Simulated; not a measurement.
**O on W(100): change of the work function**

How does O on the hollow site change the work function of W(100) as the layer fills?

Program: an electronic-structure code. Level of theory: plane-wave DFT, PBE, built-in PAW. Results are calculated unless marked as measured.

### 1. The starting structure

The cell holds 5 atoms: 5 W. Its edges and angles: a = 3.160 Å, b = 3.160 Å, c = 24.320 Å, α = 90.0°, β = 90.0°, γ = 90.0°. Vacuum lies along c.

### 2. The clean slab

The bare slab comes first, as the zero from which every change is counted. The two lowest layers are held at bulk places and the upper ones relax. The dipole correction removes the false field that a one-sided slab makes across the periodic vacuum, so each face gets a flat vacuum level of its own.

input.yaml

```yaml
crystal:
  lattice:
    - [3.16, 0.0, 0.0]
    - [0.0, 3.16, 0.0]
    - [0.0, 0.0, 24.32]
  atoms:
    - { symbol: W, position: [0.0, 0.0, 0.3700657895] }
    - { symbol: W, position: [0.5, 0.5, 0.4350328947] }
    - { symbol: W, position: [0.0, 0.0, 0.5] }
    - { symbol: W, position: [0.5, 0.5, 0.5649671053] }
    - { symbol: W, position: [0.0, 0.0, 0.6299342105] }
kpoints:
  mp_grid: { grid: [12, 12, 1] }
hamiltonian:
  xc: pbe
scf:
  occupations: { method: fermi_dirac, width: 0.1 }
  convergence: { dr2_threshold: 1.0e-08 }
efield:
  axis: 3
  dipole_correction: true
  ramp_position: 0.97
  ramp_width: 0.06
relax:
  f_tol: 0.02
  max_steps: 60
  constraints: [{ sites: [0, 1] }]
output:
  write_potential: true
  write_density: true
  volumetric_format: npy
```

The run is started by

```sh
> dft run input.yaml --threads 4 --pin off --max-ram 16384MiB --backend cpu --events-out ev --progress --plain --runs-dir out
```

Numbers of over 12 decimals in the logs are rounded to 6 here.

The log of the run:

```text
Engine: dft, aarch64-unknown-linux-gnu
Pseudopotentials: kind: paw
Pseudopotential: W, paw, valence charge 14, recommended cutoff 420 eV (normal), W.paw
Functional definition: PBE
  parameter kappa = 0.804
  parameter beta = 0.066725
  exchange = pbe_x(kappa = kappa, mu = beta*pi^2/3)
  correlation = pbe_c(beta = beta)
Crystal: 5 atoms, lattice volume = 242.850 Å³
Basis set: ecut = 420 eV, 4785 PW (Γ), exchange–correlation on 48×48×360 points (8 copies of the dense FFT grid, shifted against one another)
Bands: 42, of which v1, the nominal top of the filled ones, is band 35 counted from 1 (34 counted from 0)
Symmetry: 8 space group operations
k-points: 28 of 144
Non-local potential: W, projectors of the file, l = 0: 3, l = 1: 2, l = 2: 2, l = 3: 1
PAW form: soft (Blöchl's): semilocal exchange-correlation on the pseudo side does not see the compensation charge
PAW one-centre angular grid: W, 590 points (default); XC on 64 Gauss nodes
Initial density: superposition of atomic densities (neutral atoms: chi_scale 0, normalization atom), corrected by the library's trained network
Initial wavefunctions: pseudopotential atomic-orbital guess
Functional: x = pbe(κ = 0.804, μ = 0.219515), c = pbe(β = 0.066725)
SCF iter   1: F=—  HF=-51918.951096 eV  |F-HF|=—  |Δ(HF+E_count)|=         —  Δρ=5.95e-3  dr2=2.55e-1  ethr=1.77e-3  p=0.000 e·Å  D=6.81e-15 V/Å  ΔV_dip=-0.00 eV  dr2_dipole=1.36e-7  V_vac-E_F(+/−)=4.35/4.35 eV  ⟨swp⟩=8.6  Hψ=5700  notcnv=0
efield: sawtooth ramp at fractional position 0.9700 (set: `efield.ramp_position`, or a place that a band, a saddle search or an elastic batch's reference lends), width 0.0600; the density the first Hamiltonian is built on has a dipole p = 0.000 e·Å; the dipole correction subtracts the counter field D = 6.81e-15 V/Å, which shifts the + side's vacuum level by -0.00 eV against the − side's; the planar-averaged density in the ramp window peaks in size at 1.3e-5 e/Å³
preconditioner: auto → LDOS  [metal: Δε(μ)=0.012 eV  Ē_g=4.218 eV  σ=0.100 eV  W_gap=0.03  n_scr=44 (ndim 8)  ℏωp=13.1 eV  f_vac=0.578  D(μ)=6.08/eV (n_scr^D=36)  β→1.0]
SCF iter   2: F=—  HF=-51918.934199 eV  |F-HF|=—  |Δ(HF+E_count)|=   1.69e-2  Δρ=4.40e-3  dr2=1.09e-1  ethr=3.64e-4  p=0.000 e·Å  D=4.17e-6 V/Å  ΔV_dip=-0.00 eV  dr2_dipole=3.08e-7  V_vac-E_F(+/−)=4.26/4.26 eV  ⟨swp⟩=2.3  Hψ=2028  notcnv=0
SCF iter   3: F=—  HF=-51918.923002 eV  |F-HF|=—  |Δ(HF+E_count)|=   1.12e-2  Δρ=1.09e-3  dr2=7.42e-3  ethr=1.56e-4  p=0.000 e·Å  D=2.29e-6 V/Å  ΔV_dip=-0.00 eV  dr2_dipole=1.82e-8  V_vac-E_F(+/−)=4.26/4.26 eV  ⟨swp⟩=2.0  Hψ=1782  notcnv=0
SCF iter   4: F=—  HF=-51918.923165 eV  |F-HF|=—  |Δ(HF+E_count)|=   1.63e-4  Δρ=3.17e-4  dr2=3.30e-4  ethr=1.06e-5  p=0.000 e·Å  D=1.72e-6 V/Å  ΔV_dip=-0.00 eV  dr2_dipole=1.10e-9  V_vac-E_F(+/−)=4.24/4.24 eV  ⟨swp⟩=2.3  Hψ=1596  notcnv=0
SCF iter   5: F=—  HF=-51918.923261 eV  |F-HF|=—  |Δ(HF+E_count)|=   9.64e-5  Δρ=1.24e-4  dr2=3.15e-5  ethr=4.72e-7  p=0.000 e·Å  D=1.00e-6 V/Å  ΔV_dip=-0.00 eV  dr2_dipole=1.38e-10  V_vac-E_F(+/−)=4.23/4.23 eV  ⟨swp⟩=3.1  Hψ=2006  notcnv=0
SCF iter   6: F=—  HF=-51918.923293 eV  |F-HF|=—  |Δ(HF+E_count)|=   3.16e-5  Δρ=4.17e-5  dr2=4.78e-6  ethr=4.50e-8  p=0.000 e·Å  D=1.96e-7 V/Å  ΔV_dip=-0.00 eV  dr2_dipole=5.97e-16  V_vac-E_F(+/−)=4.23/4.23 eV  ⟨swp⟩=2.6  Hψ=2033  notcnv=0
SCF iter   7: F=—  HF=-51918.923579 eV  |F-HF|=—  |Δ(HF+E_count)|=   2.87e-4  Δρ=1.09e-5  dr2=2.41e-7  ethr=6.83e-9  p=0.000 e·Å  D=5.72e-8 V/Å  ΔV_dip=-0.00 eV  dr2_dipole=9.73e-12  V_vac-E_F(+/−)=4.23/4.23 eV  ⟨swp⟩=3.0  Hψ=2273  notcnv=0
SCF iter   8: F=—  HF=-51918.923580 eV  |F-HF|=—  |Δ(HF+E_count)|=   8.23e-7  Δρ=2.94e-6  dr2=3.54e-8  ethr=3.44e-10  p=-0.000 e·Å  D=-2.19e-9 V/Å  ΔV_dip=0.00 eV  dr2_dipole=1.09e-13  V_vac-E_F(+/−)=4.23/4.23 eV  ⟨swp⟩=3.1  Hψ=2343  notcnv=0
SCF iter   9: F=-51918.923580 eV  HF=-51918.923580 eV  |F-HF|=8.37e-9  |Δ(HF+E_count)|=   5.98e-8  Δρ=8.67e-7  dr2=5.35e-9  ethr=1.43e-11  p=-0.000 e·Å  D=-1.94e-8 V/Å  ΔV_dip=0.00 eV  dr2_dipole=1.47e-12  V_vac-E_F(+/−)=4.23/4.23 eV  ⟨swp⟩=11.4  Hψ=8999  notcnv=0
SCF 1 converged in 9 iterations: F = -51918.923580 eV  dr2 = 5.35e-9
  greatest PAW one-centre occupation: 1.000 electrons in one spin orbital (limit 2), on the W atom at site 0 (counted from 0), in its partial waves of l = 0
relax step   1: F+E_penalty+E_count = -51918.92358024 eV  Δ(F+E_penalty+E_count) = +0.000e0 eV  max|allowed force component| = 1.592e0 eV/Å  Δτ_max = 0.0000 Å  (9 SCF iters, accepted)
Initial density: handed on by an earlier stage of this run
Initial wavefunctions: those handed on with the density
SCF iter   1: F=—  HF=-51918.860680 eV  |F-HF|=—  |Δ(HF+E_count)|=         —  Δρ=1.54e-2  dr2=6.16e0  ethr=3.10e-3  p=-0.000 e·Å  D=-1.58e-7 V/Å  ΔV_dip=0.00 eV  dr2_dipole=1.87e0  V_vac-E_F(+/−)=4.30/4.30 eV  ⟨swp⟩=6.5  Hψ=3751  notcnv=0
efield: sawtooth ramp at fractional position 0.9700 (set: `efield.ramp_position`, or a place that a band, a saddle search or an elastic batch's reference lends), width 0.0600; the density the first Hamiltonian is built on has a dipole p = -0.000 e·Å; the dipole correction subtracts the counter field D = -1.58e-7 V/Å, which shifts the + side's vacuum level by +0.00 eV against the − side's; the planar-averaged density in the ramp window peaks in size at 1.5e-6 e/Å³
preconditioner: auto → LDOS  [metal: Δε(μ)=0.006 eV  Ē_g=4.379 eV  σ=0.100 eV  W_gap=0.01  n_scr=44 (ndim 8)  ℏωp=13.1 eV  f_vac=0.587  D(μ)=5.24/eV (n_scr^D=14)  β→1.0]
SCF iter   2: F=—  HF=-51918.713984 eV  |F-HF|=—  |Δ(HF+E_count)|=   1.47e-1  Δρ=5.16e-3  dr2=4.47e-1  ethr=3.10e-3  p=0.010 e·Å  D=7.11e-3 V/Å  ΔV_dip=-0.17 eV  dr2_dipole=4.53e-2  V_vac-E_F(+/−)=4.02/4.20 eV  ⟨swp⟩=2.5  Hψ=1825  notcnv=0
SCF iter   3: F=—  HF=-51918.691290 eV  |F-HF|=—  |Δ(HF+E_count)|=   2.27e-2  Δρ=2.17e-3  dr2=7.74e-2  ethr=6.38e-4  p=0.001 e·Å  D=9.34e-4 V/Å  ΔV_dip=-0.02 eV  dr2_dipole=4.37e-3  V_vac-E_F(+/−)=4.21/4.23 eV  ⟨swp⟩=2.5  Hψ=1825  notcnv=0
SCF iter   4: F=—  HF=-51918.684666 eV  |F-HF|=—  |Δ(HF+E_count)|=   6.62e-3  Δρ=4.62e-4  dr2=2.96e-3  ethr=1.11e-4  p=0.004 e·Å  D=2.87e-3 V/Å  ΔV_dip=-0.07 eV  dr2_dipole=7.96e-4  V_vac-E_F(+/−)=4.16/4.23 eV  ⟨swp⟩=2.2  Hψ=1741  notcnv=0
SCF iter   5: F=—  HF=-51918.684365 eV  |F-HF|=—  |Δ(HF+E_count)|=   3.01e-4  Δρ=1.49e-4  dr2=1.60e-4  ethr=4.23e-6  p=0.004 e·Å  D=3.15e-3 V/Å  ΔV_dip=-0.08 eV  dr2_dipole=3.00e-6  V_vac-E_F(+/−)=4.15/4.23 eV  ⟨swp⟩=2.4  Hψ=1933  notcnv=0
[...]
SCF iter   6: F=—  HF=-51919.034438 eV  |F-HF|=—  |Δ(HF+E_count)|=   2.45e-6  Δρ=3.86e-5  dr2=9.60e-6  ethr=8.13e-8  p=0.007 e·Å  D=5.01e-3 V/Å  ΔV_dip=-0.12 eV  dr2_dipole=2.38e-6  V_vac-E_F(+/−)=4.13/4.25 eV  ⟨swp⟩=2.0  Hψ=1754  notcnv=0
SCF iter   7: F=—  HF=-51919.034732 eV  |F-HF|=—  |Δ(HF+E_count)|=   2.94e-4  Δρ=1.68e-5  dr2=1.14e-6  ethr=1.37e-8  p=0.006 e·Å  D=4.83e-3 V/Å  ΔV_dip=-0.12 eV  dr2_dipole=2.79e-7  V_vac-E_F(+/−)=4.13/4.25 eV  ⟨swp⟩=2.3  Hψ=1674  notcnv=0
SCF iter   8: F=—  HF=-51919.034732 eV  |F-HF|=—  |Δ(HF+E_count)|=   3.20e-7  Δρ=6.21e-6  dr2=1.03e-7  ethr=1.62e-9  p=0.006 e·Å  D=4.79e-3 V/Å  ΔV_dip=-0.12 eV  dr2_dipole=1.66e-10  V_vac-E_F(+/−)=4.13/4.25 eV  ⟨swp⟩=2.5  Hψ=1992  notcnv=0
SCF iter   9: F=—  HF=-51919.034733 eV  |F-HF|=—  |Δ(HF+E_count)|=   1.32e-7  Δρ=2.55e-6  dr2=3.68e-8  ethr=1.43e-11  p=0.006 e·Å  D=4.77e-3 V/Å  ΔV_dip=-0.12 eV  dr2_dipole=6.24e-10  V_vac-E_F(+/−)=4.13/4.25 eV  ⟨swp⟩=12.2  Hψ=9836  notcnv=0
SCF iter  10: F=-51919.034733 eV  HF=-51919.034733 eV  |F-HF|=8.15e-9  |Δ(HF+E_count)|=   8.21e-9  Δρ=7.82e-7  dr2=2.91e-9  ethr=1.43e-11  p=0.006 e·Å  D=4.77e-3 V/Å  ΔV_dip=-0.12 eV  dr2_dipole=2.47e-11  V_vac-E_F(+/−)=4.13/4.25 eV  ⟨swp⟩=9.2  Hψ=8766  notcnv=0
SCF 3 converged in 10 iterations: F = -51919.034733 eV  dr2 = 2.91e-9
relax step   3: F+E_penalty+E_count = -51919.03473260 eV  Δ(F+E_penalty+E_count) = -1.112e-1 eV  max|allowed force component| = 2.016e-1 eV/Å  Δτ_max = 0.0990 Å  (10 SCF iters, accepted)
SCF iter   1: F=—  HF=-51919.036582 eV  |F-HF|=—  |Δ(HF+E_count)|=         —  Δρ=7.31e-4  dr2=7.74e-3  ethr=3.62e-4  p=0.006 e·Å  D=4.77e-3 V/Å  ΔV_dip=-0.12 eV  dr2_dipole=1.41e-3  V_vac-E_F(+/−)=4.13/4.25 eV  ⟨swp⟩=1.9  Hψ=1723  notcnv=0
efield: sawtooth ramp at fractional position 0.9700 (set: `efield.ramp_position`, or a place that a band, a saddle search or an elastic batch's reference lends), width 0.0600; the density the first Hamiltonian is built on has a dipole p = 0.006 e·Å; the dipole correction subtracts the counter field D = 4.77e-3 V/Å, which shifts the + side's vacuum level by -0.12 eV against the − side's; the planar-averaged density in the ramp window peaks in size at 2.1e-6 e/Å³
preconditioner: auto → LDOS  [metal: Δε(μ)=0.017 eV  Ē_g=4.256 eV  σ=0.100 eV  W_gap=0.04  n_scr=44 (ndim 8)  ℏωp=13.1 eV  f_vac=0.581  D(μ)=6.09/eV (n_scr^D=36)  β→1.0]
SCF iter   2: F=—  HF=-51919.036463 eV  |F-HF|=—  |Δ(HF+E_count)|=   1.19e-4  Δρ=4.41e-4  dr2=2.28e-3  ethr=1.11e-5  p=0.006 e·Å  D=4.44e-3 V/Å  ΔV_dip=-0.11 eV  dr2_dipole=2.62e-5  V_vac-E_F(+/−)=4.14/4.25 eV  ⟨swp⟩=2.0  Hψ=1771  notcnv=0
SCF iter   3: F=—  HF=-51919.036284 eV  |F-HF|=—  |Δ(HF+E_count)|=   1.79e-4  Δρ=1.27e-4  dr2=1.73e-4  ethr=3.26e-6  p=0.006 e·Å  D=4.65e-3 V/Å  ΔV_dip=-0.11 eV  dr2_dipole=2.42e-8  V_vac-E_F(+/−)=4.14/4.25 eV  ⟨swp⟩=2.1  Hψ=1634  notcnv=0
SCF iter   4: F=—  HF=-51919.036259 eV  |F-HF|=—  |Δ(HF+E_count)|=   2.49e-5  Δρ=2.81e-5  dr2=2.75e-6  ethr=2.47e-7  p=0.006 e·Å  D=4.59e-3 V/Å  ΔV_dip=-0.11 eV  dr2_dipole=2.07e-8  V_vac-E_F(+/−)=4.14/4.25 eV  ⟨swp⟩=3.1  Hψ=1945  notcnv=0
SCF iter   5: F=—  HF=-51919.036537 eV  |F-HF|=—  |Δ(HF+E_count)|=   2.78e-4  Δρ=1.20e-5  dr2=5.50e-7  ethr=3.93e-9  p=0.006 e·Å  D=4.56e-3 V/Å  ΔV_dip=-0.11 eV  dr2_dipole=7.15e-9  V_vac-E_F(+/−)=4.14/4.25 eV  ⟨swp⟩=2.9  Hψ=2276  notcnv=0
SCF iter   6: F=—  HF=-51919.036538 eV  |F-HF|=—  |Δ(HF+E_count)|=   4.48e-7  Δρ=5.04e-6  dr2=1.34e-7  ethr=7.85e-10  p=0.006 e·Å  D=4.56e-3 V/Å  ΔV_dip=-0.11 eV  dr2_dipole=2.24e-9  V_vac-E_F(+/−)=4.14/4.25 eV  ⟨swp⟩=2.3  Hψ=1805  notcnv=0
SCF iter   7: F=—  HF=-51919.036538 eV  |F-HF|=—  |Δ(HF+E_count)|=   1.56e-7  Δρ=1.69e-6  dr2=1.86e-8  ethr=1.91e-10  p=0.006 e·Å  D=4.56e-3 V/Å  ΔV_dip=-0.11 eV  dr2_dipole=2.72e-10  V_vac-E_F(+/−)=4.14/4.25 eV  ⟨swp⟩=2.4  Hψ=1669  notcnv=0
SCF iter   8: F=-51919.036538 eV  HF=-51919.036538 eV  |F-HF|=9.17e-10  |Δ(HF+E_count)|=   2.06e-8  Δρ=2.85e-7  dr2=4.76e-10  ethr=1.43e-11  p=0.006 e·Å  D=4.56e-3 V/Å  ΔV_dip=-0.11 eV  dr2_dipole=4.89e-11  V_vac-E_F(+/−)=4.14/4.25 eV  ⟨swp⟩=11.2  Hψ=8810  notcnv=0
SCF 4 converged in 8 iterations: F = -51919.036538 eV  dr2 = 4.76e-10
relax step   4: F+E_penalty+E_count = -51919.03653794 eV  Δ(F+E_penalty+E_count) = -1.805e-3 eV  max|allowed force component| = 1.013e-2 eV/Å  Δτ_max = 0.0132 Å  (8 SCF iters, accepted)
NSCF: frozen V_eff on 28 k-points
the band table was solved once a step of the walk had ended and its energy, with any forces and stress, was formed, with the checks that follow a solve (5706 applications of the Hamiltonian). They found nothing against the state; the energy, forces and stress were not computed again (output.eigenvalues in the input reference)
WARN: The output density's exchange-correlation potential varies sharply where the density is thin. Do not read a vacuum level from v_tot or v_xc, or from such a field of the output density. On a cell that repeats whose density bears no net charge and no dipole along the vacuum's axis use v_es (v_loc + v_h of the components); under efield.dipole_correction with no amplitude use v_es + v_field, which holds any externa [...]
SCF converged after 8 iterations
Free energy (F): -51919.036538 eV
Harris-Foulkes:  -51919.036538 eV  (|F-HF|=9.17e-10)
Internal energy: -51918.841452 eV  (E = F + TS)
E sigma→0 (E₀):  -51918.938995 eV
Entropy (-TS):   -0.195086 eV (-39.017 meV/atom)
Fermi energy:    4.625999 eV
Dipole field:    D = 0.004553 V/Å  (p = 0.006111 e·Å, saw-weighted, corrected)
Work function:   Φ+ = 4.1402 eV   Φ− = 4.2509 eV
Levels:          The Fermi level and band energies are counted from a zero that moves with the ramp; work functions are not
--- Per-component energies (eV) ---
  E_band       = -1645.874117
  E_kinetic    = 2239.392053
  E_local      = -86026.431704  (includes V_loc(G=0)·N_el)
  E_nonlocal   = 8.030762
  E_hartree    = 41971.393780
  E_xc         = -1327.462600
  E_vxc        = -1184.410986  (∫ρ·V_xc dr)
  E_paw        = -42812.968297  (= ΣΔE_a)
  E_vpaw       = -625.239658  (= ΣTr[D̂ρ^β])
  E_aug_tail   = -0.000292  (compensation charges beyond the density's cutoff)
  E_efield     = 0.000014  (sawtooth field / dipole correction)
  E_vefield    = 0.001484  (∫n·V_field dr)
  E_ewald      = 34029.204834
  E_smearing   = -0.195086  (= −TS)
  E_closure    = -0.000000  (closes the sum)
  Σ components = -51919.036538   (vs F -51919.036538, Δ=0.00e0)
--- Forces (eV/Å), atoms counted from 1 ---
  atom   1  W      0.00000000    -0.00000000     1.17619827
  atom   2  W     -0.00000000     0.00000000    -1.16365842
  atom   3  W      0.00000000     0.00000000     0.00643896
  atom   4  W     -0.00000000     0.00000000    -0.00883341
  atom   5  W     -0.00000000     0.00000000    -0.01013391
  max |Σ_I F_I| component: 1.15e-5 eV/Å
--- Band table (eV; the first three rows and the last of 28) ---
  k-point 0: bands = [... 31 lower, 3.9668, 3.9668, 4.2629, 4.3964, 4.5526, 4.7209, 4.7256, 4.7256, ... 3 higher]
  k-point 1: bands = [... 31 lower, 3.9951, 4.0760, 4.0848, 4.3099, 4.4402, 4.6657, 5.2346, 5.2855, ... 3 higher]
  k-point 2: bands = [... 31 lower, 3.8308, 3.8974, 3.9275, 4.0569, 4.7980, 5.0730, 5.4757, 5.6383, ... 3 higher]
  k-point 27: bands = [... 31 lower, 3.6812, 3.6812, 6.3929, 6.3929, 6.4506, 6.5904, 7.0051, 7.0051, ... 3 higher]
--- Relaxed structure (4 steps of the walk, 3 accepted, 0 SCFs on fresh bases) ---
  F+E_penalty+E_count = -51919.03653794 eV   max|allowed force component| = 1.013e-2 eV/Å
  atoms:
    - { symbol: W, position: [0.0, 0.0, 0.3700657895] }
    - { symbol: W, position: [0.500000, 0.500000, 0.435033] }
    - { symbol: W, position: [0, 0, 0.499966] }
    - { symbol: W, position: [0.500000, 0.500000, 0.567590] }
    - { symbol: W, position: [-5.274927382685451e-18, 0, 0.626407] }
```

Wall time 29 s (4 threads of Arm Neoverse V1, shared host); peak memory 0.63 GiB; 1.9 min of CPU time.

Step by step:

| step | energy less that of the first step (eV) | largest force component (eV/Å) |
| --- | --- | --- |
| 1 | 0.0000 | 1.5923 |
| 2 | 0.2389 | 2.9711 |
| 3 | -0.1112 | 0.2016 |
| 4 | -0.1130 | 0.0101 |

Relaxation step 2 was tried and not accepted.

The run keeps the 8 symmetry operations that it works with, so distortions that break them were not tested.

The atoms that moved most (Å):

| atom | dx | dy | dz | length |
| --- | --- | --- | --- | --- |
| W5 | 0.000 | 0.000 | -0.086 | 0.086 |
| W4 | 0.000 | 0.000 | 0.064 | 0.064 |

This step gave:

- energy at zero smearing: -51918.9390 eV
- work function, upper face: 4.140 eV
- work function, lower face: 4.251 eV
- dipole along the normal: 0.006111 e·Å
- step between the vacuum levels: -0.1107 eV

Running mean over 1.58 Å of the planar mean; the ramp of the sawtooth is left out. Electron's electrostatic potential energy less the Fermi level against z:

| z (Å) | electron's electrostatic potential energy less the Fermi level (eV) |
| --- | --- |
| 3 | 4.25 |
| 4 | 4.25 |
| 5 | 4.24 |
| 6 | 4.16 |
| 7 | 3.41 |
| 8 | -2.58 |
| 9 | -11.3 |
| 10 | -12.4 |
| 11 | -12.6 |
| 12 | -12.6 |
| 13 | -12.0 |
| 14 | -13.4 |
| 15 | -13.0 |
| 16 | -5.21 |
| 17 | 2.77 |
| 18 | 3.99 |
| 19 | 4.12 |
| 20 | 4.14 |
| 21 | 4.14 |

The relaxation took 4 steps and lowered the energy by 0.11 eV; the largest force on the free atoms ends at 0.010 eV/Å.

The work function of the upper face is 4.14 eV.

(Part 1 of 4 ends here.)

[Logs are printed without paths, hosts, clocks, repeated set-up lines and the standing remarks that a program may print on its own settings, such as how far it seeks lower states.]

[Hosts, paths, dates, database ids (printed as entryN), source tags and the programs' standing remarks are cut or masked in the printed files.]

[Maps of the electrostatic potential energy from the program leave out the sawtooth potential of an applied field or a dipole correction, so their vacuum need not be flat; planar profiles and work functions include it.]
